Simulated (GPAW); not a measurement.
# Cl K-edge XANES of KCaCl3 (Cm)

How do site, polarisation and core hole shape the Cl K edge of KCaCl3 (Cm)?

Method: X-ray absorption from dipole matrix elements to empty bands, plane-wave PAW LDA, in GPAW 26.7.0.

## Step 1: The structure

Symmetry: Cm, No. 8, monoclinic system. Conventional cell: a = 7.646 Å, b = 7.649 Å, c = 5.407 Å, α = 90.00°, β = 90.01°, γ = 90.00°. Nearest to Ca lie 6 Cl at 2.70 to 2.71 Å. Nearest to K lie 12 Cl at 3.75 to 3.90 Å. Cl has 2 Ca at 2.70 to 2.71 Å and 4 K at 3.75 to 3.90 Å nearest. Nearest to Cl lie 2 Ca at 2.70 Å and 4 K at 3.75 to 3.89 Å. Farther neighbours and most contacts between anions are not listed.

## Step 2: Ground state of the crystal

A plain self-consistent run shows whether there is a gap, which decides the set-up of the core-hole run.

File scf.py:

```python
import numpy as np
from ase import Atoms
from ase.parallel import parprint, paropen
from gpaw import GPAW, PW, FermiDirac, Mixer, MixerDif, setup_paths
from gpaw.test import gen
setup_paths.insert(0, '.')
gen('Cl', name='nch1s', xcname='LDA', corehole=(1, 0, 0), write_xml=True)
from gpaw.mpi import world
world.barrier()

atoms = Atoms('CaKCl3',
    cell=[[3.822865, -3.824314, 0],
     [3.822865, 3.824314, 0],
     [-0.000528, 0, 5.406517]],
    scaled_positions=[[0.497894, 0.497894, 0.485213],
     [0.998047, 0.998047, 0.999985],
     [0.999421, 0.495523, 0.482776],
     [0.507289, 0.507289, 0.985141],
     [0.495523, 0.999421, 0.482776]],
    pbc=True)
atoms.calc = calc = GPAW(legacy_gpaw=True, mode=PW(430), xc='LDA', setups={2: 'nch1s'},
    kpts={'size': (4, 4, 4), 'gamma': True}, occupations=FermiDirac(0.05),
    charge=0, mixer=Mixer(0.1, 5, 50), maxiter=150,
    convergence={'density': 0.0001}, txt='scf.txt')
energy = atoms.get_potential_energy() + calc.get_reference_energy()
ef = calc.get_fermi_level()
out = dict(energy=energy, fermi=ef, forces=atoms.get_forces().tolist())
parprint(f'all-electron energy {energy:.4f} eV, Fermi level {ef:.4f} eV')
ev = np.array([[calc.get_eigenvalues(k, s) for k in range(len(calc.get_ibz_k_points()))] for s in range(calc.get_number_of_spins())])
out['homo'], out['lumo'], out['counts'] = ev[ev < ef].max(), ev[ev > ef].min(), sorted(set((ev < ef).sum((0, 2)).tolist()))
out['filled'] = (ev[:, 0] < ef).sum(1).tolist()
import json
with paropen('out.json', 'w') as f:
    json.dump(out, f)
```

The run is started by

```sh
$ OMP_NUM_THREADS=1 mpirun -n 4 gpaw python scf.py
```

Numbers of over 12 decimals in the logs are rounded to 6 here.

What it wrote:

```text
Input parameters:
  convergence: {density: 0.0001}
  kpts: {gamma: True,
         size: (4, 4, 4)}
  maxiter: 150
  mixer: {backend: pulay,
          beta: 0.1,
          method: separate,
          nmaxold: 5,
          weight: 50}
  mode: {ecut: 430.0,
         name: pw}
  occupations: {fixmagmom: False,
                name: fermi-dirac,
                width: 0.05}
  setups: {2: nch1s}

Initialize ...

[... PAW data sets ...]

Reference energy: -72364.471743  # eV

Spin-paired calculation

[... convergence settings ...]
Symmetries present (total): 1
  [... symmetry matrices ...]

64 k-points: 4 x 4 x 4 Monkhorst-Pack grid + [1/8,1/8,1/8]
36 k-points in the irreducible part of the Brillouin zone
       k-points in crystal coordinates                weights
   0:     0.00000000    0.00000000    0.00000000          1/64
   1:     0.00000000    0.00000000    0.25000000          2/64
   2:     0.00000000    0.00000000    0.50000000          1/64
   3:     0.00000000    0.25000000   -0.25000000          2/64
   4:     0.00000000    0.25000000    0.00000000          2/64
   5:     0.00000000    0.25000000    0.25000000          2/64
   6:     0.00000000    0.25000000    0.50000000          2/64
   7:     0.00000000    0.50000000    0.00000000          1/64
   8:     0.00000000    0.50000000    0.25000000          2/64
   9:     0.00000000    0.50000000    0.50000000          1/64
          ...
  35:     0.50000000    0.50000000    0.50000000          1/64

Wave functions: Plane wave expansion
  Cutoff energy: 430.000 eV
  Number of coefficients (min, max): 3184, 3218
  Pulay-stress correction: 0.000000 eV/Ang^3 (de/decut=0.000000)
  Using FFTW library
  Wavefunction extrapolation:
    Improved wavefunction reuse through dual PAW basis

Occupation numbers: Fermi-Dirac:
  width: 0.0500  # eV

Eigensolver
   Davidson(niter=2)

Densities:
  Coarse grid: 27*27*27 grid
  Fine grid: 54*54*54 grid
  Total Charge: 0.000000

Density mixing:
  Method: separate
  Backend: pulay
  Linear mixing parameter: 0.1
  old densities: 5
  Width of damping distribution: 1.1
  Damping of long wavelength oscillations: 50

[... Hamiltonian set-up ...]
Number of atoms: 5
Number of atomic orbitals: 22
Number of bands in calculation: 22
Number of valence electrons: 40
Bands to converge: occupied

... initialized

Initializing position-dependent things.

Density initialized from atomic densities
Creating initial wave functions:
  22 bands from LCAO basis set

         Cl       K

              Cl
        Ca
            Cl

Atomic positions and initial magnetic moments

Positions:
   0 Ca     3.806507   -0.000000    2.623312    ( 0.0000,  0.0000,  0.0000)
   1 K      7.630270    0.000000    5.406436    ( 0.0000,  0.0000,  0.0000)
   2 Cl     5.714714   -1.927064    2.610137    ( 0.0000,  0.0000,  0.0000)
   3 Cl     3.878075   -0.000000    5.326182    ( 0.0000,  0.0000,  0.0000)
   4 Cl     5.714714    1.927064    2.610137    ( 0.0000,  0.0000,  0.0000)

Unit cell:
           periodic     x           y           z      points  spacing
  1. axis:    yes    3.822865   -3.824314    0.000000    27     0.2003
  2. axis:    yes    3.822865    3.824314    0.000000    27     0.2003
  3. axis:    yes   -0.000528    0.000000    5.406517    27     0.2002

  Lengths:   5.407372   5.407372   5.406517
  Angles:   90.003956  90.003956  90.021713

Effective grid spacing dv^(1/3) = 0.2003

iter:   1   -21.574658
iter:   2   -21.528692   -1.21  -1.26
iter:   3   -21.347392   -1.65  -1.36
iter:   4   -21.308241   -1.81  -1.54
iter:   5   -21.280825   -2.74  -1.79
iter:   6   -21.281754   -3.53  -2.56
iter:   7   -21.280413c  -3.46  -2.58
iter:   8   -21.279673c  -4.28  -2.80
iter:   9   -21.279722c  -5.12  -3.31
iter:  10   -21.279641c  -4.86  -3.20
iter:  11   -21.279624c  -6.03  -3.63
iter:  12   -21.279627c  -6.50  -4.22c
iter:  13   -21.279625c  -6.29  -4.00
iter:  14   -21.279624c  -7.21  -4.28c
iter:  15   -21.279624c  -8.55c -4.87c

Converged after 15 iterations.

Dipole moment: (0.801550, -0.000000, 4.762520) |e|*Ang

Energy contributions relative to reference atoms: (reference = -72364.471743)

Kinetic:         +9.248470
Potential:       -9.052516
External:        +0.000000
XC:             -20.234290
Entropy (-ST):   -0.000000
Local:           -1.241288
SIC:             +0.000000
--------------------------
Free energy:    -21.279624
Extrapolated:   -21.279624

Showing only first 2 kpts
 Kpt  Band  Eigenvalues  Occupancy
  0    18     -0.59542    2.00000
  0    19     -0.59444    2.00000
  0    20      4.04268    0.00000
  0    21      6.90349    0.00000

  1    18     -0.65882    2.00000
  1    19     -0.65838    2.00000
  1    20      4.66794    0.00000
  1    21      6.12333    0.00000

Fermi level: 1.44513

Gap: 4.338 eV
Transition (v -> c):
  (s=0, k=35, n=19, [0.50, 0.50, 0.50]) -> (s=0, k=0, n=20, [0.00, 0.00, 0.00])
Direct/indirect transitions are different
Direct gap: 4.637 eV
Transition at: (s=0, k=0, n=19, [0.00, 0.00, 0.00])

Forces in eV/Ang:
  0 Ca    0.05076    0.00000    0.00934
  1 K    -0.01697   -0.00000    0.03758
  2 Cl   -0.01186    0.01320   -0.02263
  3 Cl   -0.00936    0.00000   -0.00142
  4 Cl   -0.01186   -0.01320   -0.02263
Scalar-relativistic atomic LDA calculation for Cl (Chlorine, Z=17)
Core hole in 1s state (1s occupation: 2.0)
450 radial gridpoints.
|------------------------------------------------|
|------------------------------------------------|
[... the atom generator's iteration count ...]

Energy contributions:
-------------------------
Kinetic:     +461.711596
XC:           -26.712365
Potential:   -895.068763
-------------------------
Total:       -460.069532

state      eigenvalue         ekin         rmax
-----------------------------------------------
1s^2.0 :  -100.742161   137.761138        0.060
2s^2.0 :    -9.249220    21.499282        0.363
2p^6.0 :    -7.042117    20.643037        0.301
3s^2.0 :    -0.760282     3.449200        1.278
3p^5.0 :    -0.319739     2.486826        1.424
-----------------------------------------------
(units: Bohr and Hartree)

Generating PAW setup
Kinetic energy of the core from tauc = 443.785911
Cutoffs:
rc(s)=1.500
rc(p)=1.500
rc(d)=1.500
rc(vbar)=1.350
rc(comp)=1.500
rc(nct)=1.500

Kinetic energy of the core states: 442.379064
Charge: 0.0
Core electrons: 10.0
Valence electrons: 7.0
Pseudo-core charge: 0.174518
Shape function alpha=4.444
Pseudo-electron charge 7.502891
state    eigenvalue         norm
--------------------------------
3s(2) :    -0.760282     1.143215
*s    :     0.239718
3p(5) :    -0.319739     1.008389
*p    :     0.680261
*d    :     0.000000
--------------------------------

Diagonalizing with gridspacing h=0.050

state   all-electron     PAW
-------------------------------
3s:      -0.760282    -0.760987
3p:      -0.319739    -0.320416
*d:                    0.046341
*f:                    0.076040
-------------------------------
all-electron energy -72385.7514 eV, Fermi level 1.4451 eV
```

Elapsed: 13 s, on 4 MPI ranks of Arm Neoverse V2, shared host; peak memory 0.21 GiB; 51 s of CPU time.

The mesh shows a gap of 4.34 eV, so the hole is first treated in a charged cell, without the excited electron.

## Step 3: Spectrum without a core hole, Cl atom 3

Without a hole the spectrum is the empty density of states of the right symmetry on the absorber, weighted by matrix elements. It needs only the small cell and serves as the baseline. The data set with a hole of occupation 0 only carries the core orbital.

The absorber has 1 Ca at 2.70 Å and 1 Ca at 2.71 Å (linear, site symmetry 1).

File xas.py:

```python
import numpy as np
from ase import Atoms
from ase.parallel import parprint, paropen
from gpaw import GPAW, PW, FermiDirac, Mixer, MixerDif, setup_paths
from gpaw.test import gen
setup_paths.insert(0, '.')
gen('Cl', name='nch1s', xcname='LDA', corehole=(1, 0, 0), write_xml=True)
from gpaw.mpi import world
world.barrier()

atoms = Atoms('CaKCl3',
    cell=[[3.822865, -3.824314, 0],
     [3.822865, 3.824314, 0],
     [-0.000528, 0, 5.406517]],
    scaled_positions=[[0.497894, 0.497894, 0.485213],
     [0.998047, 0.998047, 0.999985],
     [0.999421, 0.495523, 0.482776],
     [0.507289, 0.507289, 0.985141],
     [0.495523, 0.999421, 0.482776]],
    pbc=True)
atoms.calc = calc = GPAW(legacy_gpaw=True, mode=PW(430), xc='LDA', setups={2: 'nch1s'},
    kpts={'size': (4, 4, 4), 'gamma': True}, occupations=FermiDirac(0.02),
    charge=0, mixer=Mixer(0.1, 5, 50), maxiter=150,
    convergence={'density': 0.0001}, txt='scf.txt')
energy = atoms.get_potential_energy() + calc.get_reference_energy()
ef = calc.get_fermi_level()
out = dict(energy=energy, fermi=ef, forces=atoms.get_forces().tolist())
parprint(f'all-electron energy {energy:.4f} eV, Fermi level {ef:.4f} eV')
ev = np.array([[calc.get_eigenvalues(k, s) for k in range(len(calc.get_ibz_k_points()))] for s in range(calc.get_number_of_spins())])
out['homo'], out['lumo'], out['counts'] = ev[ev < ef].max(), ev[ev > ef].min(), sorted(set((ev < ef).sum((0, 2)).tolist()))
out['filled'] = (ev[:, 0] < ef).sum(1).tolist()

from ase.units import Ha
from gpaw.xas import dipole_matrix_elements
nb = int(calc.get_number_of_electrons() / 2) + 97
top, nb = nb, nb + 8 + nb // 12
nscf = calc.fixed_density(kpts={'size': (3, 3, 3), 'gamma': True}, nbands=nb,
    convergence={'bands': top, 'eigenstates': 1e-5}, maxiter=60, txt='nscf.txt')
cell = atoms.cell.array
ops = [cell.T @ U.T @ np.linalg.inv(cell.T) for U in nscf.wfs.kd.symmetry.op_scc]
filled = [20]  # bands filled in the ground state, by spin
E = np.arange(-25, 34, 0.1)
fwhm = np.interp(E, [4, 25], [0.9, 3.5])
Y, X, zero, highest = 0, 0, 1e9, 1e9
for spin in range(nscf.get_number_of_spins()):
    wfs = nscf.wfs
    A = dipole_matrix_elements(wfs.setups[2])
    eps = np.zeros((wfs.kd.nibzkpts, nb))
    d = np.zeros((3, A.shape[1], wfs.kd.nibzkpts, nb), complex)
    for kpt in wfs.kpt_u:
        if kpt.s == spin and 2 in kpt.P_ani:
            eps[kpt.k] = kpt.eps_n * Ha
            d[:, :, kpt.k] = (kpt.weight * wfs.nspins / 2) ** 0.5 * np.inner(A, kpt.P_ani[2])
    world.sum(eps)
    world.sum(d)
    T = np.einsum('amkn,bmkn->abkn', d, d.conj()).real
    T = sum(np.einsum('ai,ijkn,bj->abkn', R, T, R) for R in ops) / len(ops)
    empty = np.ones_like(eps, bool) & (np.arange(nb) >= filled[spin])
    zero, highest = min(zero, eps[empty].min()), min(highest, eps[:, top - 1].min())
    lines = [(eps, T, empty)] if spin == 0 else lines + [(eps, T, empty)]
for eps, T, empty in lines:
    f = np.einsum('aakn->akn', T).reshape(3, -1)
    x = eps.ravel() - zero
    w = np.interp(x, E, fwhm) / 2.35482
    g = np.exp(-0.5 * ((E[:, None] - x) / w) ** 2) / (w * (2 * np.pi) ** 0.5)
    Y = Y + (f * empty.ravel()) @ g.T
    X = X + (f * ~empty.ravel()) @ g.T
out.update(E=E.round(2).tolist(), xas=Y.tolist(), xes=X.tolist(), zero=zero, valid=highest - zero, nk=len(eps), nb=nb)
for i in range(0, len(E), 10):
    parprint(f'{E[i]:7.2f}', *(f'{v:10.3e}' for v in Y[:, i]))
import json
with paropen('out.json', 'w') as f:
    json.dump(out, f)
```

The run is started by

```sh
$ OMP_NUM_THREADS=1 mpirun -n 4 gpaw python xas.py
```

What it wrote:

```text
Input parameters:
  convergence: {density: 0.0001}
  kpts: {gamma: True,
         size: (4, 4, 4)}
  maxiter: 150
  mixer: {backend: pulay,
          beta: 0.1,
          method: separate,
          nmaxold: 5,
          weight: 50}
  mode: {ecut: 430.0,
         name: pw}
  occupations: {fixmagmom: False,
                name: fermi-dirac,
                width: 0.02}
  setups: {2: nch1s}

Initialize ...

[...]
*p    :     0.680261
*d    :     0.000000
--------------------------------

Diagonalizing with gridspacing h=0.050

state   all-electron     PAW
-------------------------------
3s:      -0.760282    -0.760987
3p:      -0.319739    -0.320416
*d:                    0.046341
*f:                    0.076040
-------------------------------
all-electron energy -72385.7514 eV, Fermi level 1.4451 eV
[...]
32.00  2.123e-06  2.122e-06  2.202e-06
  33.00  1.893e-06  1.896e-06  2.081e-06
[key lines of the parts left out:]
Converged after 15 iterations.
Dipole moment: (0.801550, -0.000000, 4.762520) |e|*Ang
Free energy:    -21.279624
Fermi level: 1.44513
```

Wall time 41 s (4 MPI ranks); peak memory 0.28 GiB.

The Cl K spectrum, Cl atom 3, no core hole (energy from the lowest empty level; intensity scaled to a mean of 1 over the first 20 eV; polarised curves are means over the symmetry-equivalent atoms):

| E (eV) | isotropic | ε ∥ x | ε ∥ z |
| --- | --- | --- | --- |
| -2.0 | 0.00 | 0.00 | 0.00 |
| -1.5 | 0.00 | 0.00 | 0.00 |
| -1.0 | 0.00 | 0.00 | 0.00 |
| -0.5 | 0.00 | 0.00 | 0.00 |
| 0.0 | 0.00 | 0.00 | 0.00 |
| 0.5 | 0.05 | 0.04 | 0.07 |
| 1.0 | 0.22 | 0.18 | 0.31 |
| 1.5 | 0.82 | 0.65 | 1.15 |
| 2.0 | 1.35 | 1.05 | 1.95 |
| 2.5 | 0.96 | 0.74 | 1.40 |
| 3.0 | 1.06 | 0.86 | 1.47 |
| 3.5 | 1.41 | 1.33 | 1.57 |
| 4.0 | 1.64 | 1.85 | 1.22 |
| 4.5 | 1.92 | 2.02 | 1.73 |
| 5.0 | 1.74 | 1.79 | 1.66 |
| 5.5 | 1.41 | 1.48 | 1.27 |
| 6.0 | 1.16 | 1.40 | 0.70 |
| 6.5 | 1.32 | 1.79 | 0.38 |
| 7.0 | 1.14 | 1.58 | 0.26 |
| 7.5 | 0.74 | 0.99 | 0.25 |
| 8.0 | 0.61 | 0.75 | 0.32 |
| 8.5 | 0.69 | 0.78 | 0.50 |
| 9.0 | 0.85 | 0.88 | 0.79 |
| 9.5 | 0.97 | 0.95 | 1.02 |
| 10.0 | 0.95 | 0.90 | 1.05 |
| 10.5 | 0.84 | 0.79 | 0.94 |
| 11.0 | 0.78 | 0.72 | 0.89 |
| 11.5 | 0.78 | 0.70 | 0.93 |
| 12.0 | 0.71 | 0.64 | 0.85 |
| 12.5 | 0.58 | 0.54 | 0.68 |
| 13.0 | 0.54 | 0.51 | 0.62 |
| 13.5 | 0.69 | 0.64 | 0.79 |
| 14.0 | 0.98 | 0.90 | 1.14 |
| 14.5 | 1.28 | 1.18 | 1.49 |
| 15.0 | 1.47 | 1.37 | 1.67 |
| 15.5 | 1.52 | 1.45 | 1.66 |
| 16.0 | 1.45 | 1.41 | 1.51 |
| 16.5 | 1.31 | 1.31 | 1.32 |
| 17.0 | 1.16 | 1.16 | 1.15 |
| 17.5 | 1.02 | 1.01 | 1.03 |
| 18.0 | 0.91 | 0.89 | 0.95 |
| 18.5 | 0.83 | 0.80 | 0.89 |
| 19.0 | 0.79 | 0.76 | 0.86 |
| 19.5 | 0.81 | 0.78 | 0.85 |
| 20.0 | 0.85 | 0.84 | 0.87 |
| 20.5 | 0.91 | 0.91 | 0.90 |
| 21.0 | 0.94 | 0.95 | 0.91 |
| 21.5 | 0.93 | 0.96 | 0.88 |
| 22.0 | 0.90 | 0.93 | 0.84 |
| 22.5 | 0.87 | 0.90 | 0.81 |
| 23.0 | 0.84 | 0.86 | 0.79 |
| 23.5 | 0.82 | 0.83 | 0.79 |
| 24.0 | 0.82 | 0.83 | 0.79 |
| 24.5 | 0.84 | 0.85 | 0.82 |
| 25.0 | 0.89 | 0.91 | 0.85 |
| 25.5 | 0.98 | 1.02 | 0.91 |
| 26.0 | 1.10 | 1.15 | 0.99 |
| 26.5 | 1.22 | 1.29 | 1.09 |
| 27.0 | 1.33 | 1.41 | 1.18 |
| 27.5 | 1.40 | 1.48 | 1.24 |
| 28.0 | 1.42 | 1.50 | 1.27 |
| 28.5 | 1.38 | 1.45 | 1.24 |
| 29.0 | 1.31 | 1.37 | 1.19 |
| 29.5 | 1.23 | 1.29 | 1.13 |
| 30.0 | 1.16 | 1.21 | 1.07 |
| 30.5 | 1.11 | 1.14 | 1.04 |
| 31.0 | 1.07 | 1.09 | 1.03 |

Main maxima below 24 eV (height): 2.0 eV (1.35), 4.5 eV (1.92), 6.6 eV (1.33), 9.7 eV (0.98), 15.4 eV (1.52) and 21.2 eV (0.94). A K edge sees empty p states on the absorber.

The same matrix elements for filled bands give the Cl K emission of Cl atom 3 (ground-state approximation; energy from the lowest empty level, largest value 1):

| E (eV) | emission |
| --- | --- |
| -24.00 | 0.00 |
| -23.25 | 0.00 |
| -22.50 | 0.00 |
| -21.75 | 0.00 |
| -21.00 | 0.00 |
| -20.25 | 0.00 |
| -19.50 | 0.00 |
| -18.75 | 0.00 |
| -18.00 | 0.00 |
| -17.25 | 0.00 |
| -16.50 | 0.00 |
| -15.75 | 0.00 |
| -15.00 | 0.00 |
| -14.25 | 0.00 |
| -13.50 | 0.00 |
| -12.75 | 0.00 |
| -12.00 | 0.00 |
| -11.25 | 0.00 |
| -10.50 | 0.00 |
| -9.75 | 0.00 |
| -9.00 | 0.00 |
| -8.25 | 0.00 |
| -7.50 | 0.01 |
| -6.75 | 0.17 |
| -6.00 | 0.75 |
| -5.25 | 0.97 |
| -4.50 | 0.70 |
| -3.75 | 0.06 |
| -3.00 | 0.00 |
| -2.25 | 0.00 |
| -1.50 | 0.00 |
| -0.75 | 0.00 |
| 0.00 | 0.00 |
| 0.75 | 0.00 |
| 1.50 | 0.00 |
| 2.25 | 0.00 |
| 3.00 | 0.00 |

Emission maxima: -5.0 eV (1.00).

(Continued in part 2 of 4.)

[Banner, clock and machine lines of the logs are left out without a mark of their own.]

[Logs are printed without paths, hosts, clocks, repeated set-up lines and the standing remarks that a program may print on its own settings, such as how far it seeks lower states.]

[Hosts, paths, dates, database ids (printed as entryN), source tags and the programs' standing remarks are cut or masked in the printed files.]

[Lists of maxima count a maximum above −3 eV only where it reaches 4 % of the highest in the window and stands out from its surroundings by 2 % of it (1.5 % where it reaches 55 %); shoulders and weaker maxima are passed over, and of the rest the first, up to two pre-edge ones and the few strongest are named.]
